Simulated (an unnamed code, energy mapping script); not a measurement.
# Spin model of CrI2 in a distorted CdI2 structure from collinear orders

Aim: the exchange couplings of CrI2 in a distorted CdI2 structure from the energies of a few collinear orders, and the ordering temperature that they give.

Calculated with the unnamed code; PBE with U on Cr d by linear response, ortho-atomic projectors; plane waves, U on orthogonalised atomic orbitals unless named otherwise, collinear spin, no spin–orbit coupling.

## (1) The starting structure

The structure is monoclinic, space group C2/m (No. 12). Conventional cell: a = 6.941 Å, b = 4.232 Å, c = 6.653 Å, α = 90.00°, β = 92.10°, γ = 90.00°. Cr has 6 I at 2.75 to 2.96 Å nearest. I has 3 Cr at 2.75 to 2.96 Å nearest. CdI2 prototype, lattice guessed from radii. Farther neighbours and most contacts between anions are not listed.

Coordinates:

```cif
data_structure
_symmetry_space_group_name_H-M 'P 1'
_symmetry_Int_Tables_number 1
_cell_length_a 4.0649
_cell_length_b 4.2324
_cell_length_c 6.6527
_cell_angle_alpha 90.000
_cell_angle_beta 88.208
_cell_angle_gamma 121.373
_cell_volume 97.66
loop_
_atom_site_label
_atom_site_type_symbol
_atom_site_fract_x
_atom_site_fract_y
_atom_site_fract_z
_atom_site_occupancy
Cr1 Cr 0.00000 0.00000 0.00000 1
I2 I 0.34652 0.67326 0.24733 1
I3 I 0.65348 0.32674 0.75267 1
```

This cell was built for the study (CdI2 prototype, lattice guessed from radii), not taken from an experiment; the compound need not form in this structure.

The cell was relaxed beforehand in the unnamed code under PBE with U = 3.5 eV on Cr d, ortho-atomic projectors, D3(BJ) dispersion, from parallel moments.

With a computed U no number in the result is fitted to experiment, though U carries the errors of its own one-shot run.

## (2) Computing U

A small shift of the shell's potential moves charge, once with all else frozen (χ₀) and once with the crystal screening it (χ); U is the difference of their inverses, taken as matrices. The response is summed over a mesh of wavevectors, so that a shifted site feels less of its own images.

Input file input.yaml:

```yaml
crystal:
  lattice:
    - [4.063221148, -0.09765391, 0.063768414]
    - [-0.16924028, 7.233067178, 0.063768414]
    - [-1.841772394, -3.506958, 6.587776122]
  atoms:
    - { symbol: Cr, position: [0.0, 0.0, 0.0], spin: 3.0 }
    - { symbol: Cr, position: [0.5, 0.5, 0.0], spin: -3.0 }
    - { symbol: I, position: [0.133554088, 0.460293429, 0.247326199] }
    - { symbol: I, position: [0.633554088, 0.960293429, 0.247326199] }
    - { symbol: I, position: [0.866445912, 0.539706571, 0.752673801] }
    - { symbol: I, position: [0.366445912, 0.039706571, 0.752673801] }
magnetization:
  spin_polarized: true
kpoints:
  mp_grid: { grid: [8, 4, 4] }
hamiltonian:
  xc: pbe
  hubbard:
    sites: [{ species: Cr, l: d, u_eff: linear-response }]
    projectors: ortho-atomic
    lr: { qmesh: [2, 1, 1], qmesh_shift: [0.5, 0.5, 0.5] }
scf:
  occupations: { method: fermi_dirac, width: 0.05 }
output:
  eigenvalues: true
```

On the command line:

```sh
$ dft run input.yaml --threads 4 --pin off --max-ram 8192MiB --backend cpu --events-out ev --progress --plain --runs-dir out
```

Numbers of over 12 decimals in the logs are rounded to 6 here.

The log of the run:

```text
Engine: dft, aarch64-unknown-linux-gnu
Pseudopotentials: kind: paw
Pseudopotential: Cr, paw, valence charge 14, recommended cutoff 420 eV (normal), Cr.paw
Pseudopotential: I, paw, valence charge 17, recommended cutoff 420 eV (normal), I.paw
Functional definition: PBE
  parameter kappa = 0.804
  parameter beta = 0.066725
  exchange = pbe_x(kappa = kappa, mu = beta*pi^2/3)
  correlation = pbe_c(beta = beta)
davidson cushion auto → off  (block headroom 14 ≥ Hubbard manifold empty extent 5; pin scf.eigensolver.cushion to override)
LR-U cycle 1: input U_eff = [0.000, 0.000] eV
Crystal: 6 atoms, lattice volume = 195.310 Å³
Basis set: ecut = 420 eV, 3823 PW (Γ)
Bands: 62, of which v1, the nominal top of the filled ones, is band 48 counted from 1 (47 counted from 0)
Symmetry: 2 space group operations
Space group: P-1 (ITA 2), of the structure as read, at distance tolerance 5.8e-5 Å
Magnetic group: BNS 2.7 (UNI 7), of the structure as read, at distance tolerance 5.8e-5 Å
k-points: 68 of 128
Non-local potential: Cr, projectors of the file, l = 0: 3, l = 1: 2, l = 2: 3, l = 3: 1
Non-local potential: I, projectors of the file, l = 0: 2, l = 1: 2, l = 2: 2, l = 3: 2
PAW form: soft (Blöchl's): semilocal exchange-correlation on the pseudo side does not see the compensation charge
PAW one-centre angular grid: Cr, 590 points (default); XC on 64 Gauss nodes
PAW one-centre angular grid: I, 590 points (default); XC on 64 Gauss nodes
Initial density: superposition of atomic densities (chi_scale 0.1, normalization cell, long waves kept (reshape's long-wave potential 0.09 eV rms))
Starting moments: Σ|m| = 6 μB on 2 of 6 sites
Starting magnetic order: antiferromagnet; a translation exchanges its spin sublattices: spin-degenerate at every k-point
Initial wavefunctions: pseudopotential atomic-orbital guess
Functional: x = pbe(κ = 0.804, μ = 0.219515), c = pbe(β = 0.066725)
iter 1 solved again at ethr=1.21e-2 eV; its pass at ethr=1.00e-1 eV (dr2=1.16e1 eV) is discarded
SCF iter   1: F=—  HF=-36809.317316 eV  |F-HF|=—  |Δ(HF+E_count)|=         —  Δρ=3.09e-2 (↑3.09e-2 ↓3.09e-2)  dr2=1.16e1  dr2_m=7.09e-1  M=0.000 μB ∫|m|=7.799 μB  β_m=1.00  ethr=1.21e-2  ⟨swp⟩=4.4  Hψ=20774  notcnv=0
preconditioner: auto → Kerker (q_TF=auto, 2.424 Å⁻¹)  [metal: Δε(μ)=0.016 eV  Ē_g=8.108 eV  σ=0.050 eV  W_gap=0.08  n_scr=44 (ndim 8)  ℏωp=16.8 eV  f_vac=0.062  D(μ)=5.81/eV (n_scr^D=40)]
spin=Collinear: Kerker preconditioning applied to the charge; magnetization (m = ρ↑ − ρ↓) channel mixes plain (no charge-response kernel on spin).
SCF iter   2: F=—  HF=-36808.761642 eV  |F-HF|=—  |Δ(HF+E_count)|=   5.56e-1  Δρ=1.26e-2 (↑1.26e-2 ↓1.26e-2)  dr2=2.90e0  dr2_m=5.12e-2  M=0.000 μB ∫|m|=8.112 μB  β_m=1.00  ethr=1.21e-2  ⟨swp⟩=3.3  Hψ=8789  notcnv=0  defer=5
SCF iter   3: F=—  HF=-36808.645415 eV  |F-HF|=—  |Δ(HF+E_count)|=   1.16e-1  Δρ=7.54e-3 (↑7.54e-3 ↓7.54e-3)  dr2=1.24e0  dr2_m=4.64e-3  M=0.000 μB ∫|m|=8.212 μB  β_m=1.00  ethr=3.02e-3  ⟨swp⟩=4.9  Hψ=9393  notcnv=0  defer=35
SCF iter   4: F=—  HF=-36808.560537 eV  |F-HF|=—  |Δ(HF+E_count)|=   8.49e-2  Δρ=3.53e-3 (↑3.53e-3 ↓3.53e-3)  dr2=1.49e-1  dr2_m=5.69e-3  M=0.000 μB ∫|m|=8.268 μB  β_m=1.00  ethr=1.30e-3  ⟨swp⟩=5.0  Hψ=10693  notcnv=0  defer=26
SCF iter   5: F=—  HF=-36808.585247 eV  |F-HF|=—  |Δ(HF+E_count)|=   2.47e-2  Δρ=1.69e-3 (↑1.69e-3 ↓1.69e-3)  dr2=6.31e-2  dr2_m=7.72e-4  M=0.000 μB ∫|m|=8.293 μB  β_m=1.00  ethr=1.55e-4  ⟨swp⟩=4.3  Hψ=9224  notcnv=0  defer=40
SCF iter   6: F=—  HF=-36808.614151 eV  |F-HF|=—  |Δ(HF+E_count)|=   2.89e-2  Δρ=1.84e-3 (↑1.84e-3 ↓1.84e-3)  dr2=1.54e-2  dr2_m=1.52e-3  M=0.000 μB ∫|m|=8.313 μB  β_m=1.00  ethr=6.57e-5  ⟨swp⟩=5.1  Hψ=10610  notcnv=0  defer=58
[...]
NSCF: frozen V_eff on 68 k-points
NSCF: frozen V_eff on 256 k-points
DFPT response loops at q = (0.25, -0.5, -0.5) (fractional): preconditioner auto → Kerker (q_TF=auto, 2.424 Å⁻¹) (partly filled bands, converged f_vac=0.082); β = 1.00, the filter's whole step (`scf.mixing.beta` (0.30) is not read by the response loops under this deck's `scf.mixing.preconditioner`; to damp them name `kerker` or `kerker_dos`, under which they read `scf.mixing.beta`, and type it under 1.00, their step now; both keys bind the ground state too); Broyden in place of MSR1
LR-U cycle 1: largest |computed − input| of the U and V asked for = 5.0155 eV
LR-U result after 1 cycle(s), on the 2×1×1 q mesh at shift [0.5, 0.5, 0.5]:
  orbit [0]: n₀ = 4.8322, χ₀ = -1.3693 eV⁻¹, χ = -0.1740 eV⁻¹, U = 5.015 eV, projected Ū = 5.015 eV over the magnetic orbit of site 0 (written back: yes)
  orbit [1]: n₀ = 4.8322, χ₀ = -1.3693 eV⁻¹, χ = -0.1740 eV⁻¹, U = 5.015 eV, projected Ū = 5.015 eV over the magnetic orbit of site 0 (written back: yes)
  q = [0.2500, -0.5000, -0.5000], weight 1.0000: sites [0] shifted on 128 pairs of k-points with 62 bands, 10 passes, the loops' stops and last bands leave some 9.6e-5 eV⁻¹ in χ
[...]
spin=Collinear: Kerker preconditioning applied to the charge; magnetization (m = ρ↑ − ρ↓) channel mixes plain (no charge-response kernel on spin).
[...]
spin-set hold released at iteration 14 (site moments contracting): the magnetisation degrees of freedom join the quasi-Newton model from the next iteration; the mixer history was flushed
[...]
SCF 2 converged in 23 iterations: F = -36805.627815 eV  dr2 = 3.44e-8
[...]
Starting moments: Σ|m| = 6 μB on 2 of 6 sites; this step starts from the density that it was given
[...]
the translation (0.5, 0.5, 0) carries every atom to within crystal.symmetry.tolerance of an atom of its element with the starting moment reversed, but both spin channels are solved: the run starts from a saved state that isn't shown to keep it, or this solve from the single point that its walk made first
[...]
spin=Collinear: Resta preconditioning applied to the charge; magnetization (m = ρ↑ − ρ↓) channel mixes plain (no charge-response kernel on spin).
[...]
an SCF along what the orbitals of the run's state read of its open shells (or to have them read: on a GPU, or by another smearing), with the run's symmetry operations kept and the antiferromagnet's anti-translation given up, reached no lower state that the run goes on to. This is no proof of a minimum
SCF converged after 23 iterations
Magnetization: 0.0000 μB (48.0000 up, 48.0000 down)
Absolute magnetization: 8.9353 μB (∫|ρ↑−ρ↓|, with the PAW one-centre terms)
Spin contamination: 4.2630 ħ² per cell (⟨S²⟩ above its minimum at these occupations)
Per-site moments (μB) at R_I (Å): [(3.802433, 1.135501), (-3.802433, 1.135501), (0.058471, 1.135501), (-0.058471, 1.135501), (0.058471, 1.135501), (-0.058471, 1.135501)]
Free energy (F): -36805.627815 eV
Harris-Foulkes:  -36805.627815 eV  (|F-HF|=1.46e-8)
Internal energy: -36805.627726 eV  (E = F + TS)
E sigma→0 (E₀):  -36805.627770 eV
Entropy (-TS):   -0.000090 eV (-0.015 meV/atom)
Fermi energy:    7.299758 eV
--- Per-component energies (eV) ---
  E_band       = -2073.744397
  E_kinetic    = 1436.957160
  E_local      = -12194.536729  (includes V_loc(G=0)·N_el)
  E_nonlocal   = -190.312051
  E_hartree    = 5958.133416
  E_xc         = -786.070373
  E_vxc        = -863.084017  (∫ρ·V_xc dr)
  E_hubbard    = 2.561988  (on-site DFT+U / exact-exchange correction)
  E_vhub       = -18.327613  (the Hubbard potential's part of the band-sum identity)
  E_paw        = -21666.452043  (= ΣΔE_a)
  E_vpaw       = -2160.695480  (= ΣTr[D̂ρ^β])
  E_aug_tail   = 0.000663  (compensation charges beyond the density's cutoff)
  E_ewald      = -9365.909758
  E_smearing   = -0.000090  (= −TS)
  E_closure    = -0.000000  (closes the sum)
  Σ components = -36805.627815   (vs F -36805.627815, Δ=0.00e0)
--- Band table (eV; the first three rows and the last of 136) ---
  k-point 0 ↑: bands = [... 44 lower, 6.2128, 6.3175, 6.4751, 6.8453, 8.1327, 10.3815, 10.9565, 11.1609, ... 10 higher]
  k-point 1 ↑: bands = [... 44 lower, 5.7467, 6.2041, 6.2400, 6.9189, 8.2001, 10.6178, 11.0253, 11.1396, ... 10 higher]
  k-point 2 ↑: bands = [... 44 lower, 5.7827, 6.1146, 6.1692, 6.9492, 8.2697, 10.7668, 11.2116, 11.2625, ... 10 higher]
  k-point 67 ↓: bands = [... 44 lower, 5.5147, 5.5373, 5.6271, 6.8501, 8.0678, 10.2069, 11.1666, 11.3213, ... 10 higher]
Occupation matrices written to <dir>
```

Wall time 8.3 min (4 threads of Arm Neoverse V1, shared host); peak memory 5.1 GiB.

Bare and screened response, and U:

```csv
site,electrons,χ₀ (1/eV),χ (1/eV),U (eV)
Cr1,4.832,-1.369,-0.1740,5.02
Cr2,4.832,-1.369,-0.1740,5.02
```

For Cr1 the on-site elements alone give 1/χ₀ − 1/χ = 5.02 eV, the inverses of the full matrices 5.02 eV, and the program reports 5.02 eV. The state, moments and gap printed next belong to the closing SCF at this U.

The mean over each element's sites is typed into the runs below, where the first set of runs used U = 3.5 eV on Cr d, ortho-atomic projectors.

## (3) A run to fix the orbital filling

A corrected shell can settle in several orbital fillings. One parallel run, with an occupation width a fifth wider than the orders use, therefore is to supply the occupation matrices. All orders start from them.

Input file input.yaml:

```yaml
crystal:
  lattice:
    - [4.063221148, -0.09765391, 0.063768414]
    - [-2.116230714, 3.665360544, 0.0]
    - [0.10521804, 0.060748634, 6.651544536]
  atoms:
    - { symbol: Cr, position: [0.0, 0.0, 0.0], spin: 3.0 }
    - { symbol: I, position: [0.346521318, 0.673260659, 0.247326199] }
    - { symbol: I, position: [0.653478682, 0.326739341, 0.752673801] }
magnetization:
  spin_polarized: true
kpoints:
  mp_grid: { grid: [7, 7, 4] }
hamiltonian:
  xc: pbe
  hubbard:
    sites: [{ species: Cr, l: d, u_eff: 5.02 }]
    projectors: ortho-atomic
scf:
  occupations: { method: fermi_dirac, width: 0.06 }
output:
  eigenvalues: true
```

The log of the run:

```text
[...]
Crystal: 3 atoms, lattice volume = 97.655 Å³
Basis set: ecut = 420 eV, 1907 PW (Γ)
Bands: 31, of which v1, the nominal top of the filled ones, is band 24 counted from 1 (23 counted from 0)
Symmetry: 4 space group operations
[...]
k-points: 60 of 196
[...]
Starting moments: Σ|m| = 3 μB on 1 of 3 sites
[...]
SCF iter   1: F=—  HF=-18402.249784 eV  |F-HF|=—  |Δ(HF+E_count)|=         —  Δρ=5.33e-2 (↑5.33e-2 ↓2.41e-2)  dr2=4.68e0  dr2_m=1.10e0  M=4.000 μB ∫|m|=4.723 μB  β_m=1.00  ethr=3.10e-3  ⟨swp⟩=7.0  Hψ=16455  notcnv=0
[...]
SCF iter  15: F=—  HF=-18402.833612 eV  |F-HF|=—  |Δ(HF+E_count)|=   8.19e-3  Δρ=3.85e-3 (↑3.85e-3 ↓2.11e-3)  dr2=4.79e-2  dr2_m=6.79e-4  M=4.000 μB ∫|m|=4.566 μB  β_m=0.30  ethr=1.60e-6  ⟨swp⟩=2.0  Hψ=6756  notcnv=0  defer=106
[...]
spin-set hold released at iteration 15 (site moments' squared step at or under half its running peak, from the soft ceiling on): the magnetisation degrees of freedom join the quasi-Newton model from the next iteration; the mixer history was flushed
SCF iter  16: F=—  HF=-18402.830539 eV  |F-HF|=—  |Δ(HF+E_count)|=   3.07e-3  Δρ=2.01e-3 (↑2.01e-3 ↓1.45e-3)  dr2=1.92e-2  dr2_m=1.48e-4  M=4.000 μB ∫|m|=4.567 μB  β_m=0.50  ethr=1.60e-6  ⟨swp⟩=2.4  Hψ=7333  notcnv=0  defer=106
[...]
SCF iter  23: F=-18402.829126 eV  HF=-18402.829126 eV  |F-HF|=1.45e-8  |Δ(HF+E_count)|=   8.34e-8  Δρ=1.85e-6 (↑1.85e-6 ↓1.28e-6)  dr2=1.66e-8  dr2_m=4.25e-10  M=4.000 μB ∫|m|=4.540 μB  ethr=2.08e-10  ⟨swp⟩=5.8  Hψ=13684  notcnv=0
SCF 1 converged in 23 iterations: F = -18402.829126 eV  dr2 = 1.66e-8
[...]
Symmetry: 2 space group operations
k-points: 99 of 196
[...]
SCF converged after 23 iterations
Magnetization: 4.0000 μB (26.0000 up, 22.0000 down)
Absolute magnetization: 4.5428 μB (∫|ρ↑−ρ↓|, with the PAW one-centre terms)
[...]
Per-site moments (μB) at R_I (Å): [(3.825007, 1.135501), (-0.095019, 1.135501), (-0.095019, 1.135501)]
Free energy (F): -18402.829126 eV
[...]
Internal energy: -18402.828484 eV  (E = F + TS)
E sigma→0 (E₀):  -18402.828805 eV
Entropy (-TS):   -0.000642 eV (-0.214 meV/atom)
Fermi energy:    7.394252 eV
[...]
--- Band table (eV; the first three rows and the last of 120) ---
  k-point 0 ↑: bands = [... 20 lower, 4.1427, 4.8200, 6.2394, 6.3377, 6.5015, 7.0774, 8.2084, 10.4884, ... 3 higher]
  k-point 1 ↑: bands = [... 20 lower, 4.2232, 4.8310, 5.7430, 6.2215, 6.2573, 7.1727, 8.2995, 11.1249, ... 3 higher]
  k-point 2 ↑: bands = [... 20 lower, 4.5789, 4.7191, 4.9419, 6.1397, 6.1901, 7.2550, 8.3845, 11.3438, ... 3 higher]
  k-point 59 ↓: bands = [... 20 lower, 5.4394, 5.4941, 11.4034, 11.5851, 11.7000, 12.1342, 12.2252, 12.2600, ... 3 higher]
Occupation matrices written to <dir>
```

The job ended after 39 s (4 threads; peak memory 1.5 GiB; 2.5 min of CPU time).

Numbers from this step:

```yaml
final_state: ferromagnetic
electrons_in_the_corrected_shells: 4.683 e
largest_moment: 3.825 μB
```

## (4) Order 1: parallel, cell A of 6 atoms

The parallel order is the zero of energy for this cell and mesh.

Input file input.yaml:

```yaml
crystal:
  lattice:
    - [4.063221148, -0.09765391, 0.063768414]
    - [-0.16924028, 7.233067178, 0.063768414]
    - [-1.841772394, -3.506958, 6.587776122]
  atoms:
    - { symbol: Cr, position: [0.0, 0.0, 0.0], spin: 3.0 }
    - { symbol: Cr, position: [0.5, 0.5, 0.0], spin: 3.0 }
    - { symbol: I, position: [0.133554088, 0.460293429, 0.247326199] }
    - { symbol: I, position: [0.633554088, 0.960293429, 0.247326199] }
    - { symbol: I, position: [0.866445912, 0.539706571, 0.752673801] }
    - { symbol: I, position: [0.366445912, 0.039706571, 0.752673801] }
magnetization:
  spin_polarized: true
kpoints:
  mp_grid: { grid: [7, 4, 4] }
hamiltonian:
  xc: pbe
  hubbard:
    sites:
      - { species: Cr, l: d, u_eff: 5.02 }
      - { site: 0, l: d, u_eff: 5.02, starting_ns: [{ spin: up, occupation_matrix: cr1_major }, { spin: down, occupation_matrix: cr1_minor }] }
      - { site: 1, l: d, u_eff: 5.02, starting_ns: [{ spin: up, occupation_matrix: cr1_major }, { spin: down, occupation_matrix: cr1_minor }] }
    projectors: ortho-atomic
    occupation_matrices:
      cr1_major:
        matrix:
          - [0.995, -0.007, -0.004, -0.003, -0.005]
          - [-0.007, 0.71, -0.163, -0.11, -0.193]
          - [-0.004, -0.163, 0.899, -0.066, -0.11]
          - [-0.003, -0.11, -0.066, 0.951, -0.075]
          - [-0.005, -0.193, -0.11, -0.075, 0.865]
      cr1_minor:
        matrix:
          - [0.022, 0.003, 0.002, -0.001, -0.002]
          - [0.003, 0.081, 0.015, 0.011, 0.042]
          - [0.002, 0.015, 0.064, 0.029, 0.011]
          - [-0.001, 0.011, 0.029, 0.045, 0.005]
          - [-0.002, 0.042, 0.011, 0.005, 0.051]
scf:
  occupations: { method: fermi_dirac, width: 0.05 }
output:
  eigenvalues: true
```

The log of the run:

```text
[...]
Crystal: 6 atoms, lattice volume = 195.310 Å³
Basis set: ecut = 420 eV, 3823 PW (Γ)
Bands: 62, of which v1, the nominal top of the filled ones, is band 48 counted from 1 (47 counted from 0)
Symmetry: 4 space group operations
[...]
k-points: 58 of 112
[...]
Starting moments: Σ|m| = 6 μB on 2 of 6 sites
[...]
SCF iter   1: F=—  HF=-36805.289722 eV  |F-HF|=—  |Δ(HF+E_count)|=         —  Δρ=4.20e-2 (↑4.20e-2 ↓2.60e-2)  dr2=4.82e0  dr2_m=1.67e0  M=8.000 μB ∫|m|=8.891 μB  β_m=1.00  ethr=3.10e-3  ⟨swp⟩=7.7  Hψ=29492  notcnv=0  defer=50
[...]
SCF iter  16: F=-36805.658638 eV  HF=-36805.658638 eV  |F-HF|=2.07e-9  |Δ(HF+E_count)|=   6.00e-9  Δρ=8.70e-7 (↑8.70e-7 ↓4.72e-7)  dr2=6.14e-9  dr2_m=1.71e-10  M=8.000 μB ∫|m|=9.080 μB  ethr=1.04e-10  ⟨swp⟩=12.6  Hψ=27960  notcnv=0
SCF 1 converged in 16 iterations: F = -36805.658638 eV  dr2 = 6.14e-9
[...]
SCF converged after 16 iterations
Magnetization: 8.0000 μB (52.0000 up, 44.0000 down)
Absolute magnetization: 9.0853 μB (∫|ρ↑−ρ↓|, with the PAW one-centre terms)
[...]
Per-site moments (μB) at R_I (Å): [(3.824893, 1.135501), (3.824893, 1.135501), (-0.094997, 1.135501), (-0.094997, 1.135501), (-0.094997, 1.135501), (-0.094997, 1.135501)]
Free energy (F): -36805.658638 eV
[...]
Internal energy: -36805.658172 eV  (E = F + TS)
E sigma→0 (E₀):  -36805.658405 eV
Entropy (-TS):   -0.000466 eV (-0.078 meV/atom)
Fermi energy:    7.391111 eV
[...]
--- Specified on-site occupations, and those of the state reported ---
  electrons in the specified blocks: 9.3660 specified, 9.3664 found
  site 0 (l=d) ↑: largest change of an orbital's occupation 0.0014; electrons 4.4200 specified, 4.4196 found; spectral distance 0.0015
[...]
site 1 (l=d) ↓: largest change of an orbital's occupation 0.0013; electrons 0.2630 specified, 0.2636 found; spectral distance 0.0005
[...]
--- Band table (eV; the first three rows and the last of 116) ---
  k-point 0 ↑: bands = [... 44 lower, 4.8205, 5.1245, 5.5117, 6.2393, 6.3377, 6.5015, 6.8172, 7.0772, ... 10 higher]
  k-point 1 ↑: bands = [... 44 lower, 4.8315, 4.9127, 5.2473, 5.7429, 6.2214, 6.2572, 6.8321, 7.1725, ... 10 higher]
  k-point 2 ↑: bands = [... 44 lower, 4.7190, 4.7775, 4.9421, 5.0961, 6.1396, 6.1901, 6.7313, 7.2548, ... 10 higher]
  k-point 57 ↓: bands = [... 44 lower, 11.0071, 11.2977, 11.3737, 11.5127, 11.6863, 11.6943, 12.1324, 12.1723, ... 10 higher]
Occupation matrices written to <dir>
```

Wall time 35 s (4 threads); peak memory 1.4 GiB.

Spin moment in the sphere by atom:

```csv
atom,spin moment in the sphere (μB)
Cr1,3.82
Cr2,3.82
I3,-0.09
I4,-0.09
I5,-0.09
I6,-0.09
```

The run ends ferromagnetic.

(Continued in part 2 of 3.)

[Logs and program files are shortened in this print: banners, set-up blocks, solver, clock and traceback lines can be left out without a mark of their own.]

[Logs are printed without paths, hosts, clocks, repeated set-up lines and the standing remarks that a program may print on its own settings, such as how far it seeks lower states.]

[Hosts, paths, dates, database ids (printed as entryN), source tags and the programs' standing remarks are cut or masked in the printed files.]

[Where a cell is said to come from a database of computed structures, the database is the Materials Project.]
